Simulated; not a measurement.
# In2O (built on the sites of a database entry of Al2O): from the cell to its phonons, part 2 of 2

How does In2O (built on the sites of a database entry of Al2O) vibrate, and is this structure a minimum?

DFT PBE+D4, scalar-relativistic, plane waves, PAW.

So far. Step 4 (Tight relaxation): The forces vanish by symmetry and the pressure is -0.001 GPa, within the tolerances set. The cell now holds 21.22 Å³/atom. Step 5 (Modes at Γ): Before it was imposed, the acoustic sum rule was missed by 4.1e-5 eV/Å². Small misses are needed for a sound result but don't prove that mesh and cutoff are converged. The lowest optical mode is imaginary, 119.1i cm⁻¹, so the energy falls along it. The relaxed cell has a = 6.338 Å (conventional setting).

The structure was built from a prototype and need not be the compound's stable phase.

### 6. Response at finite wavevector

Stability and thermal properties need the whole zone. Linear response on a 4×4×4 q mesh gives force constants as far as a supercell of that size would.

input.yaml reads:

```yaml
crystal:
  lattice:
    - [0.0, 3.1691648939, 3.1691648939]
    - [3.1691648939, 0.0, 3.1691648939]
    - [3.1691648939, 3.1691648939, 0.0]
  atoms:
    - { symbol: In, position: [0.25, 0.25, 0.25] }
    - { symbol: In, position: [0.75, 0.75, 0.75] }
    - { symbol: O, position: [0.0, 0.0, 0.0] }
kpoints:
  mp_grid: { grid: [12, 12, 12] }
hamiltonian:
  xc: pbe
  dispersion: d4
scf:
  occupations: { method: methfessel_paxton, width: 0.2 }
output:
  eigenvalues: true
phonons:
  method: dfpt
  qmesh: [4, 4, 4]
  temperatures: { t_max: 1000, t_step: 50 }
  qpath:
    path:
      - [[0.0, 0.0, 0.0], [0.5, 0.0, 0.5], [0.625, 0.25, 0.625]]
      - [[0.375, 0.375, 0.75], [0.0, 0.0, 0.0], [0.5, 0.5, 0.5], [0.5, 0.25, 0.75], [0.5, 0.0, 0.5]]
    npoints: 10
```

Launch:

```console
> dft run input.yaml --threads 8 --pin off --max-ram 14336MiB --backend cpu --events-out ev --progress --plain --runs-dir out
```

Numbers of over 12 decimals in the logs are rounded to 6 here.

Log:

```text
Warning: phonons: the dynamical matrix that this run interpolates holds no multipole term above the dipole-dipole one, and a site of this crystal is no centre of inversion, so its interpolated transverse optical and acoustic branches and sound speeds can stay off near Gamma, and the density of states and the thermodynamics with them. What a run solves at a wave vector of phonons.qpoints, Gamma apart, where the deck admits one, is free of this, and under fd what a larger phonons.supercell samples
[...]
Crystal: 3 atoms, lattice volume = 63.660 Å³
Basis set: ecut = 420 eV, 1243 PW (Γ), exchange–correlation on 60×60×60 points (8 copies of the dense FFT grid, shifted against one another)
Bands: 20, of which v1, the nominal top of the filled ones, is band 16 counted from 1 (15 counted from 0)
Symmetry: 48 space group operations
k-points: 72 of 1728
[...]
SCF iter   1: F=—  HF=-11761.941182 eV  |F-HF|=—  |Δ(HF+E_count)|=         —  Δρ=1.98e-3  dr2=4.25e-3  ethr=1.77e-3  ⟨swp⟩=5.2  Hψ=6385  notcnv=0
[...]
SCF iter  10: F=-11761.939825 eV  HF=-11761.939825 eV  |F-HF|=5.46e-12  |Δ(HF+E_count)|=  2.36e-11  S|Δr|=    0.00e0  Δρ=2.67e-8  dr2=3.09e-13  ethr=1.00e-12  ⟨swp⟩=5.8  Hψ=6087  notcnv=0
SCF 1 converged in 10 iterations: F = -11761.939825 eV  dr2 = 3.09e-13
[...]
SCF iter   5: F=-11761.939825 eV  HF=-11761.939825 eV  |F-HF|=5.46e-12  |Δ(HF+E_count)|=  7.28e-12  S|Δr|=    0.00e0  Δρ=4.94e-8  dr2=7.93e-13  ethr=1.00e-12  ⟨swp⟩=2.4  Hψ=3309  notcnv=0
SCF 2 converged in 5 iterations: F = -11761.939825 eV  dr2 = 7.93e-13
phonons: the bands overlap, so this run is a metal and interpolates without the dipole-dipole term. If the crystal is really an insulator or semiconductor, its LO-TO splitting is missing
NSCF: frozen V_eff on 72 k-points
[...]
DFPT response loops at q = (0, 0, 0) (fractional): preconditioner auto → Kerker (q_TF=auto, 2.433 Å⁻¹) (partly filled bands, converged f_vac=0.016); β = 1.00, the filter's whole step (`scf.mixing.beta` (0.50) is not read by the response loops under this deck's `scf.mixing.preconditioner`; to damp them name `kerker` or `kerker_dos`, under which they read `scf.mixing.beta`, and type it under 1.00, their step now; both keys bind the ground state too); Broyden in place of MSR1
[...]
SCF converged after 10 iterations
[...]
Free energy (F): -11761.939825 eV
[...]
Internal energy: -11761.942175 eV  (E = F + TS)
E sigma→0 (E₀):  -11761.940413 eV
Entropy (-TS):   0.002350 eV (0.783 meV/atom)
Fermi energy:    8.731511 eV
[...]
--- Band table (eV; the first three rows and the last of 72) ---
  k-point 0: bands = [... 12 lower, 6.2380, 6.2380, 6.2380, 10.5573, 10.6754, 10.6754, 10.6754, 15.5330]
  k-point 1: bands = [... 12 lower, 6.2097, 6.2097, 6.2105, 9.4982, 10.7504, 10.7504, 11.7994, 15.2745]
  k-point 2: bands = [... 12 lower, 6.0433, 6.1365, 6.1365, 8.6939, 10.9478, 10.9478, 12.7020, 14.8039]
  k-point 71: bands = [... 12 lower, 3.3325, 4.7420, 8.3394, 8.3394, 8.8130, 9.2063, 13.5763, 13.5763]
--- Phonons (Γ-DFPT): 2 representative perturbations + reference (Σ response iterations 6) ---
  ASR residual: 3.987e-5 → 0.000e0 eV/Å²; symmetrization residual: 2.646e-6 eV/Å²
[...]
ASR residual per site (eV/Å²): 3.99e-5 3.99e-5 1.03e-5
  Γ frequencies (cm⁻¹): -119.13 -119.13 -119.13 0.00 0.00 0.00 103.03 103.03 103.03
--- Phonons (arbitrary-q DFPT): 8 irreducible q on the 4×4×4 mesh ---
  q = [0.0000, 0.0000, 0.0000] (star 1, of the zone-centre solve; hermiticity 2.17e-6, symmetrization 2.73e-12): -119.13 -119.13 -119.13 -0.00 0.00 0.00 103.03 103.03 103.03
  q = [0.0000, 0.0000, 0.2500] (star 8, 2 solved perturbations on 936 of 1728 k-point pairs; hermiticity 3.20e-6, symmetrization 5.79e-12): -178.00 -158.01 -158.01 29.24 29.24 45.58 95.09 95.09 99.76
[...]
q = [0.0000, 0.2500, 0.2500] (star 6, 4 solved perturbations in 1608 linear systems a pass and spin channel, the states on 510 of 1728 k-point pairs; hermiticity 2.08e-6, symmetrization 1.70e-12): -207.39 -207.39 -53.01 -33.49 -33.49 59.24 83.85 110.27 110.27
[...]
sum rule: each row above includes the acoustic sum rule's correction from the zone centre's row sums; it moved no ω² by more than (0.42 cm⁻¹)²
  mesh force constants: q→R imaginary residual 9.12e-18; ASR residual 3.987e-5 → 0.000e0 eV/Å²; symmetrization residual 2.665e-15 eV/Å²
  interpolated dispersion: 62 rows × 9 modes
  density of states and harmonic sums: on the 20×20×20 q-mesh, interpolated from the force constants of a 4×4×4 supercell (no non-analytic term)
  largest difference from the sums on the solved wave vectors: F 3.15e-2 eV, S 4.02e-5 and C_V 8.68e-6 eV/K
  zero-point energy: 0.023256 eV/cell   skipped modes (ω ≤ 0): 1129, of them read as no rigid motion or as one in doubt: 1126 (4.399e0 modes/cell left out, lowest -291.84 cm⁻¹)   left out of the sums: 4.89e-1 of the cell's modes: C_V's classical limit lies that fraction below 3 k_B per atom; for a crystal, a wire or a layer, F and S can be off by more, and a phonons.interpolated_qmesh denser along its periods is the remedy for the sampling
```

Elapsed: 3.2 min, on 8 threads of Intel Xeon Platinum 8488C (Sapphire Rapids), shared host; peak memory 5.4 GiB.

This step gave:

| Item | Value |
| --- | --- |
| sum-rule residual before enforcement | 3.99e-5 eV/Å² |
| lowest frequency on the path | -291.8 cm⁻¹ |
| highest frequency on the path or at a solved wavevector | 125.2 cm⁻¹ |
| lowest mode on the q mesh (acoustic modes at Γ apart) | -285.5 cm⁻¹ |

Frequencies (cm⁻¹) solved at each irreducible wavevector; negative means imaginary. Frequencies by wavevector, by row:

```tsv
q in reciprocal lattice units	star	mode 1	mode 2	mode 3	mode 4	mode 5	mode 6	mode 7	mode 8	mode 9
0 0 0	1	-119.1	-119.1	-119.1	0	0	0	103	103	103
0 0 0.25	8	-178	-158	-158	29.2	29.2	45.6	95.1	95.1	99.8
0 0 -0.5	4	-277.3	-200.8	-200.8	64.2	64.2	72.1	72.1	76.2	85
0 0.25 0.25	6	-207.4	-207.4	-53	-33.5	-33.5	59.2	83.8	110.3	110.3
0 0.25 -0.5	24	-280.2	-229.7	-214.7	-30.4	-12.5	23.9	103.1	104.7	111.4
0 0.25 -0.25	12	-274.7	-222	-175.4	-42.5	61.6	70.8	75.5	81.2	115.3
0 -0.5 -0.5	3	-285.5	-285.5	-186.5	-56.6	-43.3	-43.3	115	115	125.2
0.25 -0.5 -0.25	6	-279.7	-279.7	-229.7	-53.8	-45	71.7	71.7	118.2	123
```

Interpolated from a 4×4×4 q mesh. Phonon branches along the path, in cm⁻¹:

```tsv
point	branch 1	branch 2	branch 3	branch 4	branch 5	branch 6	branch 7	branch 8	branch 9
Γ	-119	-119	-119	0	0	0	103	103	103
halfway	-207	-207	-53	-34	-34	59	84	110	110
X	-286	-286	-186	-57	-43	-43	115	115	125
halfway	-288	-272	-209	-56	-38	-35	112	113	124
U	-287	-253	-239	-54	-18	19	105	107	121
jump to K	-287	-253	-239	-54	-18	19	105	107	121
halfway	-236	-167	-150	-34	55	64	80	86	112
Γ	-119	-119	-119	0	0	0	103	103	103
halfway	-178	-158	-158	29	29	46	95	95	100
L	-277	-201	-201	64	64	72	72	76	85
halfway	-286	-242	-207	-25	-10	72	73	105	110
W	-280	-280	-230	-54	-45	72	72	118	123
halfway	-291	-259	-227	-56	-44	12	104	117	124
X	-286	-286	-186	-57	-43	-43	115	115	125
```

The phonon branches as a text plot (rows in cm⁻¹):

```
    117 |    *********************                    ***********
     99 |****   *        ****    ***************   ****     ***
     82 |   ****            ******            ******       *
     64 |    ***             ****             **************
     47 |   *              **   ****        ****   **       *
     30 |  *    *          *      ***     ****      **       *
     12 | *               *         **  ****         *
     -5 |**              *           ****             *
    -22 |  ****  *      ***      ****                 **      *
    -40 |    ************   *****                      **********
    -57 |      *    ********                             ********
    -75 |   *
    -92 |  *    *
   -109 | *                         **
   -127 |**      *                *********
   -144 |  *                    **  *      *
   -161 |   *     **           **           *
   -179 |    **     **       **   **        ***
   -196 |             *     *  * *             *******         **
   -214 |      *       *   *                 *     ** ***     *
   -231 |       *       * *  ** *             *      *   *** *
   -248 |        *       **                           **    **
   -266 |         **   **  **  *               **       *  *  *
   -283 |           ***********                  ****************
         Γ           X  U|K            Γ         L        W     X
```

The phonon density of states has structure finer than the step of the table below, so its rows give means over 20 cm⁻¹, whole bins alone (the curve runs from -292 to 128 cm⁻¹). Peaks (cm⁻¹: height): -282.5: 0.0466, -42.5: 0.0449, 67.5: 0.0441, 112.5: 0.0958.

Tetrahedra on a 20×20×20 mesh, mean over bins of 5 cm-1. Interpolated from a 4×4×4 q mesh. Phonon density of states against wavenumber; means over each step:

```tsv
wavenumber (cm⁻¹)	phonon density of states (1/cm⁻¹/cell)
-280	0.0283
-260	0.0189
-240	0.0185
-220	0.0225
-200	0.0226
-180	0.0133
-160	0.00877
-140	0.00634
-120	0.00426
-100	0.00232
-80	0.00120
-60	0.00717
-40	0.0370
-20	0.0203
0	0.0110
20	0.0143
40	0.0246
60	0.0326
80	0.0408
100	0.0672
```

The partial phonon density of states has structure finer than the step of the table below, so its rows give means over 10 cm⁻¹, whole bins alone (the curve runs from -301 to 139 cm⁻¹). Peaks (cm⁻¹: height): In -41.1: 0.0454, 111.0: 0.0897; O -284.4: 0.0428, -267.8: 0.0220, -248.4: 0.0232, -229.1: 0.0234, -215.3: 0.0276.

Phonopy on the run's constants, 15x15x15 mesh, Gaussian sigma 3.1 cm-1. Interpolated from a 4×4×4 q mesh. The partial phonon density of states by wavenumber; means over each step; values in 1/cm⁻¹/cell:

```tsv
wavenumber (cm⁻¹)	In	O
-290	6.1e-5	0.0205
-280	8.3e-5	0.0321
-270	5.4e-5	0.0193
-260	5.5e-5	0.0162
-250	8.2e-5	0.0207
-240	7.4e-5	0.0169
-230	1.0e-4	0.0209
-220	1.1e-4	0.0219
-210	1.1e-4	0.0247
-200	7.8e-5	0.0223
-190	8.2e-5	0.0174
-180	5.5e-5	0.0131
-170	5.2e-5	0.0110
-160	6.2e-5	0.00797
-150	5.0e-5	0.00702
-140	7.0e-5	0.00705
-130	6.1e-5	0.00549
-120	7.3e-5	0.00281
-110	2.2e-5	0.00386
-100	1.7e-5	0.00280
-90	2.8e-6	0.00142
-80	0	5.9e-4
-70	1.6e-5	0.00136
-60	0.00425	5.6e-4
-50	0.0245	9.4e-5
-40	0.0420	1.3e-4
-30	0.0347	8.1e-5
-20	0.0210	1.2e-4
-10	0.0122	8.4e-5
0	0.00308	3.7e-5
10	0.00816	5.5e-5
20	0.0168	5.8e-5
30	0.0205	4.1e-5
40	0.0261	2.3e-5
50	0.0279	1.5e-5
60	0.0317	2.1e-5
70	0.0362	4.0e-5
80	0.0416	6.3e-5
90	0.0483	9.9e-5
100	0.0655	1.7e-4
110	0.0849	2.9e-4
120	0.0460	1.2e-4
130	0.00338	1.3e-6
```

Symmetry leaves 8 wavevectors to solve. The lowest mode among them, the acoustic zeros apart, lies at q = (0, -0.5, -0.5) and is imaginary, 285.5i cm⁻¹, so the energy falls along it. Between them the interpolated path dips to 292i cm⁻¹.

### 7. Isotope substitution, element In, natural mass 114.818 amu

An isotope changes the mass and not the force constants, so no new electronic calculation is needed; the shifts show which modes move this element.

The same force constants with the mass of In changed from 114.818 to 112.904 u (phonopy, no LO-TO term). Both lists are sorted by frequency; levels can cross, so a row need not hold one and the same mode. Modes under 3 cm⁻¹ are left out. Isotope shifts, by row:

```tsv
q	rank	natural mass (cm⁻¹)	changed mass (cm⁻¹)
0 0 0	1	-119.1	-119.2
0 0 0	2	-119.1	-119.2
0 0 0	3	-119.1	-119.2
0 0 0	7	103	103.9
0 0 0	8	103	103.9
0 0 0	9	103	103.9
0 0 0.25	1	-178	-178
0 0 0.25	2	-158	-158
0 0 0.25	3	-158	-158
0 0 0.25	4	29.24	29.48
0 0 0.25	5	29.24	29.48
0 0 0.25	6	45.58	45.96
0 0 0.25	7	95.09	95.89
0 0 0.25	8	95.09	95.89
0 0 0.25	9	99.76	100.6
0 0 -0.5	1	-277.3	-277.3
0 0 -0.5	2	-200.8	-200.8
0 0 -0.5	3	-200.8	-200.8
0 0 -0.5	4	64.2	64.74
0 0 -0.5	5	64.2	64.74
0 0 -0.5	6	72.07	72.68
0 0 -0.5	7	72.07	72.68
0 0 -0.5	8	76.19	76.84
0 0 -0.5	9	85.01	85.73
0 0.25 0.25	1	-207.4	-207.4
0 0.25 0.25	2	-207.4	-207.4
0 0.25 0.25	3	-53.01	-53.01
0 0.25 0.25	4	-33.49	-33.78
0 0.25 0.25	5	-33.49	-33.78
0 0.25 0.25	6	59.24	59.74
0 0.25 0.25	7	83.85	84.56
0 0.25 0.25	8	110.3	111.2
0 0.25 0.25	9	110.3	111.2
```

A mode of this element alone would shift by +0.84 %. The highest zone-centre frequency without the field goes from 103.0 to 103.9 cm⁻¹ (+0.8 %).

### 8. Isotope substitution, element O, natural mass 15.999 amu

The same for O, from 16.00 to 18.00 u.

The same force constants with the mass of O changed from 15.999 to 17.999 u (phonopy, no LO-TO term). Both lists are sorted by frequency; levels can cross, so a row need not hold one and the same mode. Modes under 3 cm⁻¹ are left out. Isotope shifts, by row:

```tsv
q	rank	natural mass (cm⁻¹)	changed mass (cm⁻¹)
0 0 0	1	-119.1	-112.8
0 0 0	2	-119.1	-112.8
0 0 0	3	-119.1	-112.8
0 0 0	7	103	103
0 0 0	8	103	103
0 0 0	9	103	103
0 0 0.25	1	-178	-167.9
0 0 0.25	2	-158	-149
0 0 0.25	3	-158	-149
0 0 0.25	4	29.24	29.23
0 0 0.25	5	29.24	29.23
0 0 0.25	6	45.58	45.57
0 0 0.25	7	95.09	95.09
0 0 0.25	8	95.09	95.09
0 0 0.25	9	99.76	99.74
0 0 -0.5	1	-277.3	-261.4
0 0 -0.5	2	-200.8	-189.3
0 0 -0.5	3	-200.8	-189.3
0 0 -0.5	4	64.2	64.2
0 0 -0.5	5	64.2	64.2
0 0 -0.5	6	72.07	72.06
0 0 -0.5	7	72.07	72.06
0 0 -0.5	8	76.19	76.19
0 0 -0.5	9	85.01	85.01
0 0.25 0.25	1	-207.4	-195.6
0 0.25 0.25	2	-207.4	-195.6
0 0.25 0.25	3	-53.01	-49.98
0 0.25 0.25	4	-33.49	-33.48
0 0.25 0.25	5	-33.49	-33.48
0 0.25 0.25	6	59.24	59.24
0 0.25 0.25	7	83.85	83.84
0 0.25 0.25	8	110.3	110.3
0 0.25 0.25	9	110.3	110.3
```

A mode of this element alone would shift by -5.72 %. The highest zone-centre frequency without the field goes from 103.0 to 103.0 cm⁻¹ (+0.0 %).

### 9. What came out

```yaml
space_group_after_relaxation_within_0p01_a: Fm-3m
volume_per_atom: 21.2 Å³
electronic_character: no gap on this mesh
highest_optical_mode_at_the_zone_centre_no_lo_to_term: 103 cm⁻¹
lowest_optical_zone_centre_mode: -119 cm⁻¹
lowest_mode_on_the_q_mesh_acoustic_modes_at_gamma_apart: -286 cm⁻¹
highest_frequency_on_the_path_or_at_a_solved_wavevector: 125 cm⁻¹
imaginary_modes_on_the_4x4x4_q_mesh: yes
```

What this shows: Modes are clearly imaginary (beyond 10i cm⁻¹) at 8 of the 8 irreducible wavevectors, most at q = (0, -0.5, -0.5) (285.5i cm⁻¹), so this structure is not a minimum of the energy. The optical modes at Γ span -119 to 103 cm⁻¹ (negative means imaginary). The highest mode in this list at Γ, 103.0 cm⁻¹, is mostly motion of In (100 % of the kinetic energy). With no gap, or one that is small against the smearing, the frequencies hang on the k mesh and the smearing, most of all near Kohn anomalies. A phonon run warned that its eigensolver left some bands unconverged in a pass. In the phonons the program treats the change of the C6 weights of the dispersion term with coordination only in part. The starting cell was built on a prototype and not taken from a measurement, so the phase need not exist. These are harmonic frequencies at zero temperature: anharmonic shifts, linewidths and thermal expansion are left out.

[Logs are printed without paths, hosts, clocks, repeated set-up lines and the standing remarks that a program may print on its own settings, such as how far it seeks lower states.]

[Hosts, paths, dates, database ids (printed as entryN), source tags and the programs' standing remarks are cut or masked in the printed files.]
